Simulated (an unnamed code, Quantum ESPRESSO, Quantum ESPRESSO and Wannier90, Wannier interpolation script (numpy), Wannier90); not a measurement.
## honeycomb GaP sheet capped with H on both sides: intrinsic spin Hall effect

Wanted: a Wannier model of honeycomb GaP sheet capped with H on both sides with spin–orbit coupling and its spin Hall conductivity.

Calculated with Quantum ESPRESSO and Wannier90; PBE, plane waves, spinors with spin–orbit coupling; Wannier interpolation.

**1. The structure**

The cell holds 4 atoms: 1 Ga, 1 P and 2 H. Cell: a = 4.019 Å, b = 4.019 Å, c = 16.510 Å, α = 90.0°, β = 90.0°, γ = 120.0°. own sheet built from covalent radii, 13 A of vacuum; start for a relaxation. Vacuum lies along c.

 

**2. Coarse relaxation**

The built sheet is only a guess, so atoms and in-plane cell are relaxed first, cheaply: no spin–orbit coupling and a coarse mesh. The height of the cell is held.

Input file input.yaml:

```yaml
crystal:
  lattice:
    - [4.019224, 0.0, 0.0]
    - [-2.009612, 3.48075, 0.0]
    - [0.0, 0.0, 16.51]
  atoms:
    - { symbol: Ga, position: [0.33333333, 0.66666667, 0.51589945] }
    - { symbol: P, position: [0.66666667, 0.33333333, 0.47955784] }
    - { symbol: H, position: [0.33333333, 0.66666667, 0.60857056] }
    - { symbol: H, position: [0.66666667, 0.33333333, 0.39597214] }
kpoints:
  mp_grid: { grid: [5, 5, 1] }
scf:
  occupations: { method: fermi_dirac, width: 0.05 }
  max_iter: 100
  lower_state_search: "off"
hamiltonian:
  xc: pbe
  pseudopotentials: { kind: paw, paw: { folder: soft_1 } }
relax:
  adjacent_minimum: "off"
  f_tol: 0.05
  max_steps: 40
  cell: { fix: [c, alpha, beta] }
```

Started as:

```sh
> dft run input.yaml --threads 4 --pin off --max-ram 10240MiB --backend cpu --events-out ev --progress --plain --runs-dir out
```

Numbers of over 12 decimals in the logs are rounded to 6 here.

Output:

```text
Engine: dft, aarch64-unknown-linux-gnu
Pseudopotentials: kind: paw
Pseudopotential: Ga, paw, valence charge 13, recommended cutoff 420 eV (normal), soft_1/Ga.paw
Pseudopotential: P, paw, valence charge 5, recommended cutoff 420 eV (normal), soft_1/P.paw
Pseudopotential: H, paw, valence charge 1, recommended cutoff 420 eV (normal), soft_1/H.paw
Functional definition: PBE
  parameter kappa = 0.804
[...]
F+E_penalty+E_count = -4570.84003364 eV   max|allowed force component| = 6.107e-3 eV/Å   (the final SCF, on the basis selected at the relaxed cell)
  cell:  # Å, volume = 219.0019 Å³
    - [3.913678, 0, 0]
    - [-1.956839, 3.389344, 0]
    - [0, 0, 16.51]
  atoms:
    - { symbol: Ga, position: [0.333333, 0.666667, 0.521243] }
    - { symbol: P, position: [0.666667, 0.333333, 0.474584] }
    - { symbol: H, position: [0.333333, 0.666667, 0.615746] }
    - { symbol: H, position: [0.666667, 0.333333, 0.388427] }
[key lines of the parts left out:]
SCF converged after 7 iterations
Free energy (F): -4570.840034 eV
Fermi energy:    -1.881873 eV
P = ⅓ Tr σ = -0.0093 GPa (-0.093 kbar)
```

Wall time 6.5 s (4 threads of Arm Neoverse V1, shared host); peak memory 0.44 GiB; 12 s of CPU time.

Step by step:

```tsv
step	energy less that of the first step (eV)	largest force component (eV/Å)	pressure (GPa)	volume (Å³)
1	0.0000	1.0325	0.36	230.97
2	-0.0851	0.9833	-0.37	220.28
3	-0.1219	0.1872	-0.10	221.64
4	-0.1244	0.0294	-0.05	220.01
5	-0.1248	0.0066	-0.01	219.00
6*	-0.1235	0.0061	-0.01	219.00
```

Relaxation steps marked * repeat the geometry before them on a plane-wave basis chosen anew for their cell, so energy and pressure can jump there.

The run keeps the 6 symmetry operations that it works with, so distortions that break them were not tested.

```tsv
cell as run	before	after	change
a (Å)	4.019	3.914	-2.6 %
b (Å)	4.019	3.914	-2.6 %
```

The atoms that moved most (Å, along periodic axes as changes of fractional coordinates times the final cell, across vacuum about the mean position):

```tsv
atom	dx	dy	dz	length
H4	0.000	0.000	-0.125	0.125
H3	0.000	0.000	0.118	0.118
Ga1	0.000	0.000	0.088	0.088
P2	0.000	0.000	-0.082	0.082
```

The relaxed structure:

```cif
data_structure
_symmetry_space_group_name_H-M 'P 1'
_symmetry_Int_Tables_number 1
_cell_length_a 3.9137
_cell_length_b 3.9137
_cell_length_c 16.5100
_cell_angle_alpha 90.000
_cell_angle_beta 90.000
_cell_angle_gamma 120.000
_cell_volume 219.00
loop_
_atom_site_label
_atom_site_type_symbol
_atom_site_fract_x
_atom_site_fract_y
_atom_site_fract_z
_atom_site_occupancy
Ga1 Ga 0.33333 0.66667 0.52124 1
P2 P 0.66667 0.33333 0.47458 1
H3 H 0.33333 0.66667 0.61575 1
H4 H 0.66667 0.33333 0.38843 1
```

**3. Relaxation**

A finer mesh and a tighter force limit finish the relaxation; a new start also renews the basis for the changed cell.

input.yaml, the sections that differ from step 2:

```yaml
crystal:
  lattice:
    - [3.913677672, 0.0, 0.0]
    - [-1.956838836, 3.3893442861, 0.0]
    - [0.0, 0.0, 16.51]
  atoms:
    - { symbol: Ga, position: [0.3333333333, 0.6666666667, 0.5212431343] }
    - { symbol: P, position: [0.6666666667, 0.3333333333, 0.4745843376] }
    - { symbol: H, position: [0.3333333333, 0.6666666667, 0.6157455857] }
    - { symbol: H, position: [0.6666666667, 0.3333333333, 0.3884269323] }
kpoints:
  mp_grid: { grid: [7, 7, 1] }
relax:
  adjacent_minimum: "off"
  f_tol: 0.01
  max_steps: 60
  cell: { fix: [c, alpha, beta] }
# scf, hamiltonian: as in step 2
```

Output:

```text
[...]
Crystal: 4 atoms, lattice volume = 219.002 Å³
Basis set: ecut = 420 eV, 4339 PW (Γ), exchange–correlation on 54×54×240 points (8 copies of the dense FFT grid, shifted against one another)
Bands: 14, of which v1, the nominal top of the filled ones, is band 10 counted from 1 (9 counted from 0)
Symmetry: 6 space group operations
[...]
k-points: 8 of 49 (time reversal used)
[...]
--- Relaxed structure (1 steps of the walk, 1 accepted, 1 SCFs on fresh bases) ---
[...]
cell:  # Å, volume = 219.0019 Å³
    - [3.913678, 0.0, 0.0]
    - [-1.956839, 3.389344, 0.0]
    - [0.0, 0.0, 16.51]
  atoms:
    - { symbol: Ga, position: [0.333333, 0.666667, 0.5212431343] }
    - { symbol: P, position: [0.666667, 0.333333, 0.4745843376] }
    - { symbol: H, position: [0.333333, 0.666667, 0.6157455857] }
    - { symbol: H, position: [0.666667, 0.333333, 0.3884269323] }
[key lines of the parts left out:]
SCF converged after 7 iterations
Free energy (F): -4570.858162 eV
Fermi energy:    -1.889364 eV
P = ⅓ Tr σ = -0.0251 GPa (-0.251 kbar)
```

Run time: 1.6 s. Hardware: 4 threads; peak memory 0.44 GiB.

Little changed from the start: no atom moved by 0.005 Å and no cell edge by 0.1 %.

The relaxations use PAW potentials, the runs below norm-conserving ones.

**4. SCF on spinors**

Without spin–orbit coupling the spin Hall conductivity of a non-magnetic crystal vanishes, so the run uses two-component states. It also sets the energy scale for the windows of the Wannier step.

Input file scf.in:

```
&control
  calculation = 'scf', prefix = 'w', outdir = './tmp', pseudo_dir = './pseudo'
/
&system
  ibrav = 0, nat = 4, ntyp = 3
  ecutwfc = 68
  occupations = 'smearing', smearing = 'fd', degauss = 0.003675
  nbnd = 33
  noncolin = .true., lspinorb = .true.
/
&electrons
  conv_thr = 1e-09, mixing_beta = 0.4, mixing_mode = 'plain', electron_maxstep = 100
/
CELL_PARAMETERS angstrom
 3.91367767 0.00000000 0.00000000
 -1.95683884 3.38934429 0.00000000
 0.00000000 0.00000000 16.51000000
ATOMIC_SPECIES
 Ga 1.0 Ga.upf
 P 1.0 P.upf
 H 1.0 H.upf
ATOMIC_POSITIONS crystal
 Ga 0.33333333 0.66666667 0.52124313
 P 0.66666667 0.33333333 0.47458434
 H 0.33333333 0.66666667 0.61574559
 H 0.66666667 0.33333333 0.38842693
K_POINTS automatic
 6 6 1 0 0 0
```

Started as:

```sh
> OMP_NUM_THREADS=1 mpirun -n 4 pw.x -nk 4 -in scf.in > scf.out
```

Output:

```text
[excerpt: banner, timings and solver notes left out]
Program PWSCF v.7.5 starts
     bravais-lattice index     =            0
     lattice parameter (alat)  =       7.3958  a.u.
     unit-cell volume          =    1477.8978 (a.u.)^3
     number of atoms/cell      =            4
     number of atomic types    =            3
     number of electrons       =        20.00
     number of Kohn-Sham states=           33
     kinetic-energy cutoff     =      68.0000  Ry
     charge density cutoff     =     272.0000  Ry
     scf convergence threshold =      1.0E-09
     mixing beta               =       0.4000
     number of iterations used =            8  plain     mixing
     Exchange-correlation= PBE
                           (   1   4   3   4   0   0   0)
     Non magnetic calculation with spin-orbit
     celldm(1)=   7.395779  celldm(2)=   0.000000  celldm(3)=   0.000000
     celldm(4)=   0.000000  celldm(5)=   0.000000  celldm(6)=   0.000000
     crystal axes: (cart. coord. in units of alat)
               a(1) = (   1.000000   0.000000   0.000000 )
               a(2) = (  -0.500000   0.866025   0.000000 )
               a(3) = (   0.000000   0.000000   4.218539 )
     reciprocal axes: (cart. coord. in units 2 pi/alat)
               b(1) = (  1.000000  0.577350 -0.000000 )
               b(2) = (  0.000000  1.154701  0.000000 )
               b(3) = (  0.000000 -0.000000  0.237049 )
     PseudoPot. # 1 for Ga read from file:
     ./pseudo/Ga.upf
     Pseudo is Norm-conserving + core correction, Zval = 13.0
     Generated using ONCVPSP code by D. R. Hamann
     PseudoPot. # 2 for P  read from file:
     ./pseudo/P.upf
     Pseudo is Norm-conserving + core correction, Zval =  5.0
     Generated using ONCVPSP code by D. R. Hamann
     PseudoPot. # 3 for H  read from file:
     ./pseudo/H.upf
     Pseudo is Norm-conserving, Zval =  1.0
     Generated using ONCVPSP code by D. R. Hamann
     atomic species   valence    mass     pseudopotential
     Ga               13.00     1.00000     Ga( 1.00)
     P                 5.00     1.00000     P ( 1.00)
     H                 1.00     1.00000     H ( 1.00)
      6 Sym. Ops. (no inversion) found
   Cartesian axes
     site n.     atom                  positions (alat units)
         1        Ga     tau(   1) = (  -0.0000000   0.5773503   2.1988842  )
[... cut ...]
   -16.3807 -16.3807 -12.8909 -12.8909  -8.9674  -8.9674  -6.9937  -6.9937
    -4.7630  -4.7630  -4.2623  -4.2623   0.0251   0.0251   1.3608   1.3608
     2.2679   2.2679   4.1900   4.1900   4.2479   4.2479   4.8352   4.8352
     5.5394
          k = 0.1667 0.2887 0.0000 ( 13972 PWs)   bands (ev):
   -16.9218 -16.8930 -16.8725 -16.8623 -16.5018 -16.4512 -16.4105 -16.4047
   -16.3836 -16.3749 -13.4862 -13.4838  -8.6485  -8.6388  -6.0737  -6.0580
    -4.7301  -4.7257  -4.2496  -4.2156   1.2232   1.2425   1.6620   1.6804
     2.2269   2.2513   2.8808   2.9013   3.4751   3.4824   3.6395   3.6434
     4.1283
          k = 0.1667 0.4811 0.0000 ( 13989 PWs)   bands (ev):
   -16.9325 -16.8908 -16.8667 -16.8620 -16.5108 -16.4465 -16.4044 -16.4011
   -16.3914 -16.3758 -12.9112 -12.9087  -8.8469  -8.8391  -6.8344  -6.8272
    -5.2166  -5.1901  -4.5773  -4.5449   1.3208   1.3359   1.8245   1.8374
     2.2199   2.2257   3.1730   3.1932   4.2904   4.2931   4.8944   4.9040
     5.0050
          k = 0.3333 0.5774 0.0000 ( 13962 PWs)   bands (ev):
   -16.9400 -16.8829 -16.8628 -16.8623 -16.5239 -16.4298 -16.4090 -16.4003
   -16.3965 -16.3751 -12.6839 -12.6816  -8.9026  -8.8942  -6.8352  -6.8248
    -5.9263  -5.9050  -4.6073  -4.5990   1.8556   1.8779   1.9634   1.9733
     2.5449   2.5516   3.7838   3.8075   4.6492   4.6609   5.1050   5.1390
     5.8113
     the Fermi energy is    -1.8532 ev
!    total energy              =    -169.12921274 Ry
     estimated scf accuracy    <          3.4E-10 Ry
     smearing contrib. (-TS)   =      -0.00000000 Ry
     internal energy E=F+TS    =    -169.12921274 Ry
     The total energy is F=E-TS. E is the sum of the following terms:
     one-electron contribution =    -461.59420914 Ry
     hartree contribution      =     238.53120980 Ry
     xc contribution           =     -47.31724132 Ry
     ewald contribution        =     101.25102792 Ry
     convergence has been achieved in  10 iterations
     XML data file, charge density, pseudopotentials, collected wavefunctions
     Called by init_run:
     Called by electrons:
     Called by c_bands:
     Called by *egterg:
     Called by h_psi:
     General routines
     Parallel routines
=------------------------------------------------------------------------------=
   JOB DONE.
=------------------------------------------------------------------------------=
=------------------------------------------------------------------------------=
   JOB DONE.
=------------------------------------------------------------------------------=
```

This step gave:

* Fermi energy: -1.853 eV

The run, held to time reversal, converged; its Fermi energy lies at -1.85 eV on this program's zero.

**5. Reference path**

A path that lies mostly off the mesh serves as the test of the interpolation.

Input file bands.in:

```
&control
  calculation = 'bands', prefix = 'w', outdir = './tmp', pseudo_dir = './pseudo', verbosity = 'low'
/
&system
  ibrav = 0, nat = 4, ntyp = 3
  ecutwfc = 68
  occupations = 'smearing', smearing = 'fd', degauss = 0.003675
  nbnd = 33
  noncolin = .true., lspinorb = .true.
/
&electrons
  conv_thr = 1e-09, mixing_beta = 0.4, mixing_mode = 'plain', electron_maxstep = 100, diago_full_acc = .true.
/
CELL_PARAMETERS angstrom
 3.91367767 0.00000000 0.00000000
 -1.95683884 3.38934429 0.00000000
 0.00000000 0.00000000 16.51000000
ATOMIC_SPECIES
 Ga 1.0 Ga.upf
 P 1.0 P.upf
 H 1.0 H.upf
ATOMIC_POSITIONS crystal
 Ga 0.33333333 0.66666667 0.52124313
 P 0.66666667 0.33333333 0.47458434
 H 0.33333333 0.66666667 0.61574559
 H 0.66666667 0.33333333 0.38842693
K_POINTS crystal_b
4
 0.00000000 0.00000000 0.00000000 10
 0.50000000 0.00000000 0.00000000 10
 0.33333333 0.33333333 0.00000000 10
 0.00000000 0.00000000 0.00000000 10
```

Started as:

```sh
> OMP_NUM_THREADS=1 mpirun -n 4 pw.x -nk 4 -in bands.in > bands.out
```

Output:

```text
[excerpt: banner, timings and solver notes left out]
[banner, memory and clock lines left out]
     bravais-lattice index     =            0
     lattice parameter (alat)  =       7.3958  a.u.
     unit-cell volume          =    1477.8978 (a.u.)^3
     number of atoms/cell      =            4
     number of atomic types    =            3
     number of electrons       =        20.00
     number of Kohn-Sham states=           33
     kinetic-energy cutoff     =      68.0000  Ry
     charge density cutoff     =     272.0000  Ry
     Exchange-correlation= PBE
[...]
The potential is recalculated from file :
     ./tmp/w.save/charge-density
     Starting wfcs are   30 randomized atomic wfcs +    3 random wfcs
     Band Structure Calculation
MPI_ABORT was invoked on rank 3 in communicator MPI_COMM_WORLD
  Errorcode: 130
NOTE: invoking MPI_ABORT causes Open MPI to kill all MPI processes.
You may or may not see output from other processes, depending on
exactly when Open MPI kills them.
"abort". This may have caused other processes in the application to be
terminated by signals sent by prterun (as reported here).
"abort". This may have caused other processes in the application to be
terminated by signals sent by prterun (as reported here).
```

The run ended with an error.

**6. States on the Wannier mesh**

This interface needs every point of a uniform mesh, without symmetry, and many empty states for the outer window.

Input file nscf.in:

```
&control
  calculation = 'nscf', prefix = 'w', outdir = './tmp', pseudo_dir = './pseudo', verbosity = 'low'
/
&system
  ibrav = 0, nat = 4, ntyp = 3
  ecutwfc = 68
  occupations = 'smearing', smearing = 'fd', degauss = 0.003675
  nbnd = 78
  noncolin = .true., lspinorb = .true.
  nosym = .true., noinv = .true.
/
&electrons
  conv_thr = 1e-09, mixing_beta = 0.4, mixing_mode = 'plain', electron_maxstep = 100, diago_full_acc = .true.
/
CELL_PARAMETERS angstrom
 3.91367767 0.00000000 0.00000000
 -1.95683884 3.38934429 0.00000000
 0.00000000 0.00000000 16.51000000
ATOMIC_SPECIES
 Ga 1.0 Ga.upf
 P 1.0 P.upf
 H 1.0 H.upf
ATOMIC_POSITIONS crystal
 Ga 0.33333333 0.66666667 0.52124313
 P 0.66666667 0.33333333 0.47458434
 H 0.33333333 0.66666667 0.61574559
 H 0.66666667 0.33333333 0.38842693
K_POINTS crystal
16
 0.0000000000 0.0000000000 0.0000000000 0.06250000
 0.0000000000 0.2500000000 0.0000000000 0.06250000
 0.0000000000 0.5000000000 0.0000000000 0.06250000
 ... (the rest of the uniform mesh)
```

Started as:

```sh
> OMP_NUM_THREADS=1 mpirun -n 4 pw.x -nk 4 -in nscf.in > nscf.out
```

Output:

```text
[excerpt: banner, timings and solver notes left out]
[banner, memory and clock lines left out]
     bravais-lattice index     =            0
     lattice parameter (alat)  =       7.3958  a.u.
     unit-cell volume          =    1477.8978 (a.u.)^3
     number of atoms/cell      =            4
     number of atomic types    =            3
     number of electrons       =        20.00
     number of Kohn-Sham states=           78
     kinetic-energy cutoff     =      68.0000  Ry
     charge density cutoff     =     272.0000  Ry
[...]
7.0721   7.0726   7.7208   7.7320   7.9375   7.9378   8.2325   8.2466
     8.6420   8.6578   9.0272   9.0331   9.3164   9.3174   9.4475   9.4559
     9.8182   9.8393   9.9534   9.9739  10.3306  10.3318  10.9699  10.9823
    11.5155  11.5193  11.9655  11.9690  12.1594  12.1749  12.8960  12.9046
    13.0834  13.0862  13.7890  13.7934  14.1895  14.1915
     the Fermi energy is    -1.8882 ev
     (compare with:    -1.8532 eV, computed in scf)
     XML data file, pseudopotentials, collected wavefunctions
```

**7. The interface to Wannier90**

Overlaps between neighbouring points give spreads and the position operator; the spin matrices serve the spin current.

Input file pw2wan.in:

```
&inputpp
  outdir = './tmp', prefix = 'w', seedname = 'w'
  write_mmn = .true., write_amn = .true., write_spn = .true., spn_formatted = .true.
/
```

Started as:

```sh
> OMP_NUM_THREADS=1 mpirun -n 4 pw2wannier90.x -in pw2wan.in > pw2wannier90.out
```

Output:

```text
[excerpt: banner, timings and solver notes left out]
[banner, memory and clock lines left out]
     Reading nscf_save data
     ./tmp/w.save/
     IMPORTANT: XC functional enforced from input :
     Exchange-correlation= PBE
                           (   1   4   3   4   0   0   0)
     Any further DFT definition will be discarded
     Please, verify this is what you really want
     Reading collected, re-writing distributed wavefunctions
      Spin CASE ( non-collinear )
  Wannier mode is: standalone
  -----------------
  *** Reading nnkp
  -----------------
[...]
-0.000005    0.577353    2.198871  1  1  1    1.000000
[... cut ...]
  *** Compute  A projections
  Number of local k points =       16
  AMN calculated
  ---------------
  *** Compute  M
  ---------------
  Number of local k points =       16
  MMN calculated
  ------------------
  *** Compute  Spin
  ------------------
  Number of local k points =       16
  SPIN calculated
  *** Orbital terms are not computed
  *** SHC terms are not computed
  ----------------
  *** Write bands
  ----------------
  *** Plot info is not printed
  *** Parity info is not printed
  ------------
  *** Stop pp
  ------------
     Internal routines:
     Internal routines:
```

[end of part 1 of 2]

[Logs and program files are shortened in this print: banners, set-up blocks, solver, clock and traceback lines can be left out without a mark of their own.]

[Logs are printed without paths, hosts, clocks, repeated set-up lines and the standing remarks that a program may print on its own settings, such as how far it seeks lower states.]

[Hosts, paths, dates, database ids (printed as entryN), source tags and the programs' standing remarks are cut or masked in the printed files.]

[Where a cell is said to come from a database of computed structures, the database is the Materials Project.]

[Lattice constants of own cells that a recipe calls measured were typed without a cited source.]
